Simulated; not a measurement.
## LiH (001) on Cr(100): work function and capacitance

Wanted: Δφ, ε and EOT of LiH (001) on Cr(100).

Method: plane-wave DFT, PBEsol, built-in PAW.

Most raw output is cut from this account.

### Step 1. The structure

The cell holds 5 atoms: 5 Cr. Its edges and angles: a = 2.885 Å, b = 2.885 Å, c = 23.752 Å, α = 90.0°, β = 90.0°, γ = 90.0°. Vacuum lies along c.

### Step 2. The bare metal

The metal alone, strained to the film's lattice, gives the work function from which the change is counted. The dipole correction removes the false field that a one-sided slab makes across the periodic vacuum, so each face gets a flat vacuum level of its own.

input.yaml

```yaml
crystal:
  lattice:
    - [2.88499567, 0.0, 0.0]
    - [0.0, 2.88499567, 0.0]
    - [0.0, 0.0, 23.7520193862]
  atoms:
    - { symbol: Cr, position: [0.0, 0.0, 0.3789151505] }
    - { symbol: Cr, position: [0.5, 0.5, 0.4394575752] }
    - { symbol: Cr, position: [0.0, 0.0, 0.5] }
    - { symbol: Cr, position: [0.5, 0.5, 0.5605424248] }
    - { symbol: Cr, position: [0.0, 0.0, 0.6210848495] }
kpoints:
  mp_grid: { grid: [12, 12, 1] }
hamiltonian:
  xc: pbesol
scf:
  occupations: { method: fermi_dirac, width: 0.1 }
  convergence: { dr2_threshold: 1.0e-09 }
efield:
  axis: 3
  dipole_correction: true
  ramp_position: 0.97
  ramp_width: 0.06
relax:
  f_tol: 0.01
  max_steps: 90
  constraints: [{ sites: [0, 1] }]
output:
  write_potential: true
  write_density: true
  volumetric_format: npy
```

Started as:

```console
$ dft run input.yaml --threads 4 --pin off --max-ram 6144MiB --backend cpu --events-out ev --progress --plain --runs-dir out
```

Wall time 34 s (4 threads of Arm Neoverse V2, shared host); peak memory 0.62 GiB; 2.2 min of CPU time.

This run has no spin polarisation, although Cr can carry a moment.

Relaxation path:

| step | energy less that of the first step (eV) | largest force component (eV/Å) |
| --- | --- | --- |
| 1 | 0.0000 | 1.8035 |
| 2 | -0.2259 | 0.8565 |
| 3 | -0.2989 | 0.3186 |
| 4 | -0.3030 | 0.0511 |
| 5 | -0.3032 | 0.0141 |
| 6 | -0.3032 | 0.0003 |

The run keeps the 8 symmetry operations that it works with, so distortions that break them were not tested.

The atoms that moved most (Å):

| atom | dx | dy | dz | length |
| --- | --- | --- | --- | --- |
| Cr5 | 0.000 | 0.000 | -0.342 | 0.342 |
| Cr3 | 0.000 | 0.000 | -0.116 | 0.116 |
| Cr4 | 0.000 | 0.000 | -0.075 | 0.075 |

The relaxed structure:

```xyz
5
Lattice="2.8850 0.0000 0.0000 0.0000 2.8850 0.0000 0.0000 0.0000 23.7520" Properties=species:S:1:pos:R:3
Cr    0.0000    0.0000    9.0000
Cr    1.4425    1.4425   10.4380
Cr    0.0000    0.0000   11.7604
Cr    1.4425    1.4425   13.2386
Cr    0.0000    0.0000   14.4105
```

This step gave:

```yaml
energy_at_zero_smearing: -16741.4932 eV
work_function_upper_face: 4.130 eV
work_function_lower_face: 4.184 eV
dipole_along_the_normal: 0.002489 e·Å
step_between_the_vacuum_levels: -0.05408 eV
```

Running mean over 1.438 and then 2.04 Å of the planar mean; the ramp of the sawtooth is left out. The electron's electrostatic potential energy less the Fermi level by z:

| z (Å) | electron's electrostatic potential energy less the Fermi level (eV) |
| --- | --- |
| 3 | 4.18 |
| 4 | 4.18 |
| 5 | 4.17 |
| 6 | 4.05 |
| 7 | 2.94 |
| 8 | -1.71 |
| 9 | -7.36 |
| 10 | -9.85 |
| 11 | -10.4 |
| 12 | -10.1 |
| 13 | -10.5 |
| 14 | -10.2 |
| 15 | -4.77 |
| 16 | 1.50 |
| 17 | 3.81 |
| 18 | 4.10 |
| 19 | 4.13 |
| 20 | 4.13 |

The relaxation took 6 steps and lowered the energy by 0.30 eV; the largest force on the free atoms ends at 2.6e-4 eV/Å.

The work function of the upper face is 4.13 eV.

### Step 3. Film on the metal, relaxed, 7 atoms, units 1

System of this step: 1 unit of LiH (001) on Cr(100). The cell holds 7 atoms: 5 Cr, 1 Li and 1 H. Cell: a = 2.885 Å, b = 2.885 Å, c = 26.556 Å, α = 90.0°, β = 90.0°, γ = 90.0°. Regions: metal, 5 atoms (5 Cr); film, 2 atoms (1 Li and 1 H). Vacuum lies along c.

The structure is relaxed first, because levels and dipoles at a surface follow the positions of the outer atoms.

input.yaml, the sections that differ from step 2:

```yaml
crystal:
  lattice:
    - [2.88499567, 0.0, 0.0]
    - [0.0, 2.88499567, 0.0]
    - [0.0, 0.0, 26.5555193862]
  atoms:
    - { symbol: Cr, position: [0.0, 0.0, 0.3389125955] }
    - { symbol: Cr, position: [0.5, 0.5, 0.3930634794] }
    - { symbol: Cr, position: [0.0, 0.0, 0.4472143633] }
    - { symbol: Cr, position: [0.5, 0.5, 0.5013652471] }
    - { symbol: Cr, position: [0.0, 0.0, 0.555516131] }
    - { symbol: Li, position: [0.0, 0.0, 0.6610874045] }
    - { symbol: H, position: [0.5, 0.5, 0.6610874045] }
# kpoints, hamiltonian, scf, efield, relax, output: as in step 2
```

Run time: 43 s. Hardware: 4 threads; peak memory 0.71 GiB; 2.8 min of CPU time.

Relaxation path:

| step | energy less that of the first step (eV) | largest force component (eV/Å) |
| --- | --- | --- |
| 1 | 0.0000 | 2.1226 |
| 2 | -0.2781 | 0.9447 |
| 3 | -0.3602 | 0.3746 |
| 4 | -0.3719 | 0.1047 |
| 5 | -0.3750 | 0.0598 |
| 6 | -0.3765 | 0.0053 |
| 7 | -0.3765 | 0.0026 |

Forces are held to the 8 operations that the run works with; a distortion that breaks them can't arise in this run.

The atoms that moved most (Å):

| atom | dx | dy | dz | length |
| --- | --- | --- | --- | --- |
| Cr5 | 0.000 | 0.000 | -0.339 | 0.339 |
| H7 | 0.000 | 0.000 | 0.329 | 0.329 |
| Li6 | 0.000 | 0.000 | 0.292 | 0.292 |
| Cr3 | 0.000 | 0.000 | -0.115 | 0.115 |
| Cr4 | 0.000 | 0.000 | -0.077 | 0.077 |

This step gave:

```
energy at zero smearing        : -16960.5661 eV
work function, upper face      : 3.909 eV
work function, lower face      : 4.183 eV
dipole along the normal        : 0.01261 e·Å
step between the vacuum levels : -0.2741 eV
```

Running mean over 1.438 and then 2.04 Å of the planar mean; the ramp of the sawtooth is left out. The electron's electrostatic potential energy less the Fermi level by z:

| z (Å) | electron's electrostatic potential energy less the Fermi level (eV) |
| --- | --- |
| 3.5 | 4.18 |
| 4.0 | 4.18 |
| 4.5 | 4.18 |
| 5.0 | 4.17 |
| 5.5 | 4.14 |
| 6.0 | 4.04 |
| 6.5 | 3.77 |
| 7.0 | 2.93 |
| 7.5 | 1.07 |
| 8.0 | -1.72 |
| 8.5 | -4.76 |
| 9.0 | -7.36 |
| 9.5 | -9.03 |
| 10.0 | -9.85 |
| 10.5 | -10.2 |
| 11.0 | -10.4 |
| 11.5 | -10.3 |
| 12.0 | -10.1 |
| 12.5 | -10.1 |
| 13.0 | -10.5 |
| 13.5 | -10.8 |
| 14.0 | -10.2 |
| 14.5 | -8.04 |
| 15.0 | -4.76 |
| 15.5 | -1.35 |
| 16.0 | 1.01 |
| 16.5 | 1.60 |
| 17.0 | 0.787 |
| 17.5 | -0.215 |
| 18.0 | -0.443 |
| 18.5 | 0.379 |
| 19.0 | 1.75 |
| 19.5 | 3.02 |
| 20.0 | 3.65 |
| 20.5 | 3.84 |
| 21.0 | 3.89 |
| 21.5 | 3.90 |
| 22.0 | 3.91 |
| 22.5 | 3.91 |
| 23.0 | 3.91 |

The relaxation took 7 steps and lowered the energy by 0.38 eV; the largest force on the free atoms ends at 0.0026 eV/Å.

The work function is now 3.91 eV, -0.22 eV from the bare metal.

### Step 4. Atoms held, 7 atoms, units 1, field 0.1 V/Å

A sawtooth potential applies the field, turning back in the middle of the vacuum. With the dipole correction the typed value is the field outside the slab. The induced dipole is small, so the SCF threshold is tight.

input.yaml

```yaml
crystal:
  lattice:
    - [2.88499567, 0.0, 0.0]
    - [0.0, 2.88499567, 0.0]
    - [0.0, 0.0, 26.5555193862]
  atoms:
    - { symbol: Cr, position: [0.0, 0.0, 0.3389125955] }
    - { symbol: Cr, position: [0.5, 0.5, 0.3930634794] }
    - { symbol: Cr, position: [0.0, 0.0, 0.4428683555] }
    - { symbol: Cr, position: [0.5, 0.5, 0.4984580527] }
    - { symbol: Cr, position: [0.0, 0.0, 0.5427414996] }
    - { symbol: Li, position: [0.0, 0.0, 0.6720812974] }
    - { symbol: H, position: [0.5, 0.5, 0.6734749992] }
kpoints:
  mp_grid: { grid: [12, 12, 1] }
hamiltonian:
  xc: pbesol
scf:
  occupations: { method: fermi_dirac, width: 0.1 }
  convergence: { dr2_threshold: 1.0e-10 }
efield:
  axis: 3
  dipole_correction: true
  ramp_position: 0.97
  ramp_width: 0.06
  amplitude: 0.1
output:
  write_potential: true
  write_density: true
  volumetric_format: npy
```

Elapsed: 13 s, on 4 threads; peak memory 0.72 GiB; 48 s of CPU time.

Numbers from this step:

- energy at zero smearing: -16960.5699 eV
- dipole along the normal: 0.06735 e·Å

The dipole is 0.0674 e·Å.

### Step 5. Atoms held, 7 atoms, units 1, field -0.1 V/Å

input.yaml: that of step 4 with these lines changed.

```diff
@@ -25,3 +25,3 @@
   ramp_width: 0.06
-  amplitude: 0.1
+  amplitude: -0.1
 output:
```

It took 13 s on 4 threads; peak memory 0.72 GiB; 48 s of CPU time.

Numbers from this step:

| Item | Value |
| --- | --- |
| energy at zero smearing | -16960.5676 eV |
| dipole along the normal | -0.04208 e·Å |

The dipole is -0.0421 e·Å.

### Step 6. Response with the atoms held, 7 atoms, units 1

This step: plane-wave DFT, PBEsol, built-in PAW; a film on a metal in a field, atoms held.

The two fields give this film's response with the atoms held: the electronic part.

Numbers from this step:

* equivalent conductor thickness p/(ε₀AE): 11.90 Å
* distance between the outer atoms: 8.884 Å
* vacuum-equivalent thickness: -0.9472 Å
* film thickness: 3.472 Å

Local field over the applied field, running mean. From the potentials at -0.1 and 0.1 V/Å; running mean over 1.438 and then 2.04 Å. Local field over applied field against z:

| z (Å) | local field over applied field |
| --- | --- |
| 4.5 | 0.986 |
| 5.0 | 0.967 |
| 5.5 | 0.928 |
| 6.0 | 0.850 |
| 6.5 | 0.718 |
| 7.0 | 0.528 |
| 7.5 | 0.315 |
| 8.0 | 0.131 |
| 8.5 | 0.0159 |
| 9.0 | -0.0266 |
| 9.5 | -0.0216 |
| 10.0 | -0.00549 |
| 10.5 | 9.7e-4 |
| 11.0 | 6.4e-4 |
| 11.5 | -3.6e-4 |
| 12.0 | -3.7e-4 |
| 12.5 | 1.4e-4 |
| 13.0 | -1.1e-4 |
| 13.5 | -0.00284 |
| 14.0 | -0.00742 |
| 14.5 | -0.00644 |
| 15.0 | 0.00828 |
| 15.5 | 0.0379 |
| 16.0 | 0.0702 |
| 16.5 | 0.0875 |
| 17.0 | 0.0913 |
| 17.5 | 0.111 |
| 18.0 | 0.184 |
| 18.5 | 0.328 |
| 19.0 | 0.516 |
| 19.5 | 0.701 |
| 20.0 | 0.841 |
| 20.5 | 0.926 |
| 21.0 | 0.968 |
| 21.5 | 0.987 |
| 22.0 | 0.995 |

Electrons, planar mean, per unit field. The induced electron density by z:

z (Å), induced electron density (e/Å³ per V/Å) and a bar from the least value:
```
      4.5    0.00007 ###############
      5.0    0.00016 ###############
      5.5    0.00036 ################
      6.0    0.00079 ##################
      6.5    0.00162 #####################
      7.0    0.00282 ##########################
      7.5    0.00377 ##############################
      8.0    0.00309 ###########################
      8.5   -0.00109 ##########
      9.0   -0.00021 #############
      9.5   -0.00019 #############
     10.0   -0.00003 ##############
     10.5    0.00010 ###############
     11.0    0.00003 ##############
     11.5   -0.00004 ##############
     12.0   -0.00006 ##############
     12.5    0.00004 ##############
     13.0   -0.00001 ##############
     13.5    0.00000 ##############
     14.0    0.00019 ###############
     14.5    0.00006 ###############
     15.0    0.00007 ###############
     15.5   -0.00102 ##########
     16.0   -0.00088 ###########
     16.5   -0.00014 ##############
     17.0    0.00085 ##################
     17.5    0.00103 ###################
     18.0   -0.00141 ########
     18.5   -0.00341 
     19.0   -0.00313 #
     19.5   -0.00187 ######
     20.0   -0.00087 ###########
     20.5   -0.00036 #############
     21.0   -0.00015 ##############
     21.5   -0.00006 ##############
     22.0   -0.00002 ##############
```

By hand: between -0.1 and 0.1 V/Å the dipole changes by 0.1094 e·Å, a slope of 0.5471 e·Å²/V. A perfect conductor of thickness t has p = ε₀AEt, so t = 180.95 × 0.5471 / 8.323 = 11.90 Å (e/ε₀ = 180.95 V·Å, A in Å²).

From the metal's top layer to the film's top atom it is 3.5 Å, gap included. Seen from far outside, the potential is that of a bare conductor whose surface lies 0.95 Å over the top atom: the vacuum-equivalent thickness, -0.95 Å.

### Step 7. Film on the metal, relaxed, 9 atoms, units 2

This step: plane-wave DFT, PBEsol, built-in PAW.

System of this step: 2 units of LiH (001) on Cr(100). The cell holds 9 atoms: 5 Cr, 2 Li and 2 H. Cell: a = 2.885 Å, b = 2.885 Å, c = 28.596 Å, α = 90.0°, β = 90.0°, γ = 90.0°. Regions: metal, 5 atoms (5 Cr); film, 4 atoms (2 Li and 2 H). Vacuum lies along c.

The next thickness, treated alike, to see whether the work function has settled and what the added layers screen.

input.yaml

```yaml
crystal:
  lattice:
    - [2.88499567, 0.0, 0.0]
    - [0.0, 2.88499567, 0.0]
    - [0.0, 0.0, 28.5955193862]
  atoms:
    - { symbol: Cr, position: [0.0, 0.0, 0.3147346225] }
    - { symbol: Cr, position: [0.5, 0.5, 0.3650223906] }
    - { symbol: Cr, position: [0.0, 0.0, 0.4153101587] }
    - { symbol: Cr, position: [0.5, 0.5, 0.4655979267] }
    - { symbol: Cr, position: [0.0, 0.0, 0.5158856948] }
    - { symbol: Li, position: [0.0, 0.0, 0.6139255297] }
    - { symbol: H, position: [0.5, 0.5, 0.6139255297] }
    - { symbol: Li, position: [0.5, 0.5, 0.6852653775] }
    - { symbol: H, position: [0.0, 0.0, 0.6852653775] }
kpoints:
  mp_grid: { grid: [12, 12, 1] }
hamiltonian:
  xc: pbesol
scf:
  occupations: { method: fermi_dirac, width: 0.1 }
  convergence: { dr2_threshold: 1.0e-09 }
efield:
  axis: 3
  dipole_correction: true
  ramp_position: 0.97
  ramp_width: 0.06
relax:
  f_tol: 0.01
  max_steps: 90
  constraints: [{ sites: [0, 1] }]
output:
  dos: { projected: true, e_range: [-8, 6] }
  bader: true
  write_potential: true
  write_density: true
  volumetric_format: npy
  elf: true
```

It took 78 s on 4 threads; peak memory 0.81 GiB.

Step by step:

| step | energy less that of the first step (eV) | largest force component (eV/Å) |
| --- | --- | --- |
| 1 | 0.0000 | 2.1652 |
| 2 | -0.3049 | 0.9657 |
| 3 | -0.3843 | 0.4208 |
| 4 | -0.3837 | 0.5223 |
| 5 | -0.4019 | 0.0658 |
| 6 | -0.4050 | 0.0574 |
| 7 | -0.4059 | 0.0120 |
| 8 | -0.4060 | 0.0052 |
| 9 | -0.4061 | 0.0041 |

Relaxation step 4 was tried and not accepted.

The run keeps the 8 symmetry operations that it works with, so distortions that break them were not tested.

The atoms that moved most (Å):

| atom | dx | dy | dz | length |
| --- | --- | --- | --- | --- |
| Li6 | 0.000 | 0.000 | 0.347 | 0.347 |
| Cr5 | 0.000 | 0.000 | -0.339 | 0.339 |
| H7 | 0.000 | 0.000 | 0.310 | 0.310 |
| H9 | 0.000 | 0.000 | 0.253 | 0.253 |
| Li8 | 0.000 | 0.000 | 0.201 | 0.201 |
| Cr3 | 0.000 | 0.000 | -0.115 | 0.115 |
| Cr4 | 0.000 | 0.000 | -0.077 | 0.077 |

The relaxed structure:

```cif
data_structure
_symmetry_space_group_name_H-M 'P 1'
_symmetry_Int_Tables_number 1
_cell_length_a 2.8850
_cell_length_b 2.8850
_cell_length_c 28.5955
_cell_angle_alpha 90.000
_cell_angle_beta 90.000
_cell_angle_gamma 90.000
_cell_volume 238.01
loop_
_atom_site_label
_atom_site_type_symbol
_atom_site_fract_x
_atom_site_fract_y
_atom_site_fract_z
_atom_site_occupancy
Cr1 Cr 0.00000 0.00000 0.31473 1
Cr2 Cr 0.50000 0.50000 0.36502 1
Cr3 Cr 0.00000 0.00000 0.41127 1
Cr4 Cr 0.50000 0.50000 0.46291 1
Cr5 Cr 0.00000 0.00000 0.50402 1
Li6 Li 0.00000 0.00000 0.62605 1
H7 H 0.50000 0.50000 0.62476 1
Li8 Li 0.50000 0.50000 0.69231 1
H9 H 0.00000 0.00000 0.69413 1
```

Numbers from this step:

```
energy at zero smearing        : -17180.1172 eV
work function, upper face      : 3.769 eV
work function, lower face      : 4.185 eV
dipole along the normal        : 0.01910 e·Å
step between the vacuum levels : -0.4151 eV
```

The density of states has structure finer than the step of the table below, so its rows give means over 0.2 eV, whole bins alone (the curve runs from -8 to 0.95 eV). Peaks (eV: height): -2.35: 19.4, -2.14: 13.9, -1.79: 15.0, -1.61: 14.4, -0.32: 13.3, -0.25: 13.4, 0.81: 15.3.

Density of states against energy, zero at the Fermi level; means over each step:

| energy (eV) | density of states (states/eV a cell) |
| --- | --- |
| -7.4 | 0 |
| -7.2 | 0.126 |
| -7.0 | 0.320 |
| -6.8 | 0.323 |
| -6.6 | 0.337 |
| -6.4 | 0.333 |
| -6.2 | 0.355 |
| -6.0 | 0.374 |
| -5.8 | 0.380 |
| -5.6 | 0.424 |
| -5.4 | 0.802 |
| -5.2 | 0.874 |
| -5.0 | 1.43 |
| -4.8 | 1.62 |
| -4.6 | 1.81 |
| -4.4 | 2.38 |
| -4.2 | 3.18 |
| -4.0 | 3.50 |
| -3.8 | 5.39 |
| -3.6 | 5.42 |
| -3.4 | 6.00 |
| -3.2 | 6.59 |
| -3.0 | 8.20 |
| -2.8 | 7.22 |
| -2.6 | 7.68 |
| -2.4 | 9.95 |
| -2.2 | 10.8 |
| -2.0 | 8.41 |
| -1.8 | 10.1 |
| -1.6 | 10.6 |
| -1.4 | 8.34 |
| -1.2 | 9.15 |
| -1.0 | 7.30 |
| -0.8 | 5.53 |
| -0.6 | 4.44 |
| -0.4 | 7.13 |
| -0.2 | 8.36 |
| 0.0 | 9.73 |
| 0.2 | 7.37 |
| 0.4 | 6.71 |
| 0.6 | 8.15 |
| 0.8 | 12.1 |

Projected DOS per atom over height of the atomic layer and energy from the Fermi level. Layers: Cr Cr Cr Cr Cr LiH LiH from below.

Values in states/eV, 22 rows by 7 columns, each cell a mean:
```
2.83 1.83 1.75 1.42 1.94 0.03 0.00
2.43 0.80 1.18 0.72 1.74 0.02 0.00
3.29 0.57 1.12 0.61 2.99 0.02 0.00
1.98 0.87 0.43 0.77 1.37 0.05 0.07
1.45 0.98 0.97 1.01 1.32 0.16 0.13
1.73 1.52 1.50 1.34 1.75 0.15 0.15
2.18 1.82 1.53 1.94 1.82 0.20 0.22
1.19 2.08 1.63 1.92 1.43 0.33 0.35
0.68 1.35 1.20 1.58 1.08 0.47 0.60
1.20 1.83 1.46 1.61 1.17 0.21 0.16
0.58 1.00 1.40 1.20 0.99 0.20 0.19
0.38 1.11 1.57 1.14 0.50 0.16 0.14
0.23 0.57 0.81 0.61 0.28 0.16 0.14
0.16 0.32 0.34 0.34 0.18 0.16 0.13
0.13 0.23 0.20 0.24 0.14 0.12 0.10
0.10 0.18 0.15 0.18 0.11 0.01 0.00
0.03 0.09 0.13 0.09 0.04 0.00 0.00
0.03 0.09 0.12 0.09 0.03 0.00 0.00
0.03 0.08 0.11 0.08 0.03 0.00 0.00
0.02 0.07 0.10 0.07 0.02 0.00 0.00
0.00 0.00 0.00 0.00 0.00 0.00 0.00
0.00 0.00 0.00 0.00 0.00 0.00 0.00
```
Columns: height of the atomic layer (Å) from 9 to 19.8 (not evenly spaced); rows upwards: energy from the Fermi level (eV) from -7.95 to 0.85.

ELF in the ca plane at fractional y = 0.000, with atoms of Cr and Li and H within 0.2 Å of it. It is the smooth field of the valence electrons, not physical close to the nuclei.

Values in units of 1e-1, 5 rows by 16 columns, each cell a mean:
```
 4.3  5.6  3.0  5.8  4.1  3.2  7.2  1.7  0.5  3.3  3.2  9.3  9.9  7.3  0.7  0.0
 1.7  2.5  4.3  2.3  2.6  4.0  2.0  1.4  0.7  0.6  0.7  5.4  6.7  2.4  0.1  0.0
 2.9  3.9  4.3  4.0  3.9  4.5  3.6  2.4  0.8  1.2  1.1  1.8  2.2  0.6  0.1  0.0
 2.0  2.9  4.1  2.7  2.6  3.7  2.9  1.2  0.6  0.5  0.8  7.5  8.8  4.1  0.3  0.0
 5.1  6.6  2.6  6.8  4.8  3.2  8.5  2.1  0.4  4.9  4.6  9.5 10.0  8.0  0.9  0.0
```
Columns run along c (16.0 Å, from fractional 0.28 to 0.84 of the cell), rows up along a (2.9 Å). Atoms in or near the plane, at fractional coordinates: Cr at (0.31, 0.00), Cr at (0.41, 0.00), Cr at (0.50, 0.00), Li at (0.63, 0.00), H at (0.69, 0.00).

Valence density in the ca plane at fractional y = 0.000, with atoms of Cr and Li and H within 0.2 Å of it. It is the smooth field of the valence electrons, not physical close to the nuclei.

Ten steps, logarithmic in the rise over the least value, from '0' (0 e/Å³) to '9' (19 e/Å³), each cell a mean:
```
32247985223698620000046511233100000000000000
22224653222455310000012100121100000000000000
21122222112222100000000000011000000000000000
11111111112211100000000000000000000000000000
11122221112221100000000000000000000000000000
21223432222344210000001000111000000000000000
22236874222577520000025311122100000000000000
32248995223799720000158611244200000000000000
```
Columns run along c (16.0 Å, from fractional 0.35 to 0.91 of the cell), rows up along a (2.9 Å). Atoms in or near the plane, at fractional coordinates: Cr at (0.41, 0.00), Cr at (0.50, 0.00), Li at (0.63, 0.00), H at (0.69, 0.00).

Electrostatic potential energy in the ca plane at fractional y = 0.000, with atoms of Cr and Li and H within 0.2 Å of it. With pseudopotentials it is smooth inside the atoms' cores, unlike the true potential.

Values in eV, 5 rows by 16 columns, each cell a mean:
```
 -2 -24 -28  -2 -34 -16   4  -5 -15   2  -3   7   6   6   6   6
  3  -3  -5   3  -7   0   5   4   3   5   6   6   6   6   6   6
  3   3   3   3   2   4   6   5   5   5   5   6   6   6   6   6
  2 -10 -13   2 -17  -5   5   2  -1   5   5   7   6   6   6   6
 -3 -27 -32  -4 -37 -20   4  -8 -21  -1 -11   7   7   6   6   6
```
Columns run along c (16.0 Å, from fractional 0.35 to 0.91 of the cell; values clipped at the 3rd and 97th percentile), rows up along a (2.9 Å). Atoms in or near the plane, at fractional coordinates: Cr at (0.41, 0.00), Cr at (0.50, 0.00), Li at (0.63, 0.00), H at (0.69, 0.00).

The relaxation took 9 steps and lowered the energy by 0.41 eV; the largest force on the free atoms ends at 0.0041 eV/Å.

The work function is now 3.77 eV, -0.36 eV from the bare metal.

### Step 8. Atoms held, 9 atoms, units 2, field 0.1 V/Å

input.yaml

```yaml
crystal:
  lattice:
    - [2.88499567, 0.0, 0.0]
    - [0.0, 2.88499567, 0.0]
    - [0.0, 0.0, 28.5955193862]
  atoms:
    - { symbol: Cr, position: [0.0, 0.0, 0.3147346225] }
    - { symbol: Cr, position: [0.5, 0.5, 0.3650223906] }
    - { symbol: Cr, position: [0.0, 0.0, 0.411273106] }
    - { symbol: Cr, position: [0.5, 0.5, 0.4629120655] }
    - { symbol: Cr, position: [0.0, 0.0, 0.5040162571] }
    - { symbol: Li, position: [0.0, 0.0, 0.6260496783] }
    - { symbol: H, position: [0.5, 0.5, 0.624761673] }
    - { symbol: Li, position: [0.5, 0.5, 0.692310547] }
    - { symbol: H, position: [0.0, 0.0, 0.6941262915] }
kpoints:
  mp_grid: { grid: [12, 12, 1] }
hamiltonian:
  xc: pbesol
scf:
  occupations: { method: fermi_dirac, width: 0.1 }
  convergence: { dr2_threshold: 1.0e-10 }
efield:
  axis: 3
  dipole_correction: true
  ramp_position: 0.97
  ramp_width: 0.06
  amplitude: 0.1
output:
  write_potential: true
  write_density: true
  volumetric_format: npy
```

Elapsed: 14 s, on 4 threads; peak memory 0.77 GiB.

The dipole is 0.0807 e·Å.

[end of part 1 of 3]

[Logs are printed without paths, hosts, clocks, repeated set-up lines and the standing remarks that a program may print on its own settings, such as how far it seeks lower states.]

[Hosts, paths, dates, database ids (printed as entryN), source tags and the programs' standing remarks are cut or masked in the printed files.]

[Maps of the electrostatic potential energy from the program leave out the sawtooth potential of an applied field or a dipole correction, so their vacuum need not be flat; planar profiles and work functions include it.]
